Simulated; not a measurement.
Entries from a set of simulations; values are calculated unless marked as measured.

```xyz
5
Lattice="4.733 0.000 0.000 0.000 4.733 0.000 0.000 0.000 4.733" Properties=species:S:1:pos:R:3 pbc="T T T" subject="Y3MnN, from a guessed structure to a relaxed one" method="DFT, PBEsol, plane-wave PAW, files of the set soft_1, scalar-relativistic, ferromagnetic start, cell and ions relaxed at zero pressure; PAW set soft_1 (and 1 further level or step)" program="unnamed code" settings_of_one_run="cutoff 420 eV, 6×6×6 k-mesh, Fermi-Dirac occupations, smearing width 0.05 eV, collinear spin, PAW set soft 1, starting moments 0 0 0 4 0 μB" cost="2 runs, 28 s in all on 4 threads of Arm Neoverse V1, shared host (the runs of this entry)" notes="The run is spin-polarised, with a total moment of 3.56 μB a cell (absolute 4.78). Bands cross the Fermi level, so it is a metal or semimetal at this level." space_group_relaxed="Pm-3m" conventional_cell="a = 4.733, b = 4.733, c = 4.733 Å; α = 90.0°, β = 90.0°, γ = 90.0°" volume_per_atom="21.21 Å³ (guess 21.08)" total_moment="3.56 μB in the cell of 5 atoms"
Y     2.367    0.000    2.367
Y     0.000    2.367    2.367
Y     2.367    2.367    0.000
Mn    0.000    0.000    0.000
N     2.367    2.367    2.367
```

[Logs are printed without paths, hosts, clocks, repeated set-up lines and the standing remarks that a program may print on its own settings, such as how far it seeks lower states.]

[Hosts, paths, dates, database ids (printed as entryN), source tags and the programs' standing remarks are cut or masked in the printed files.]
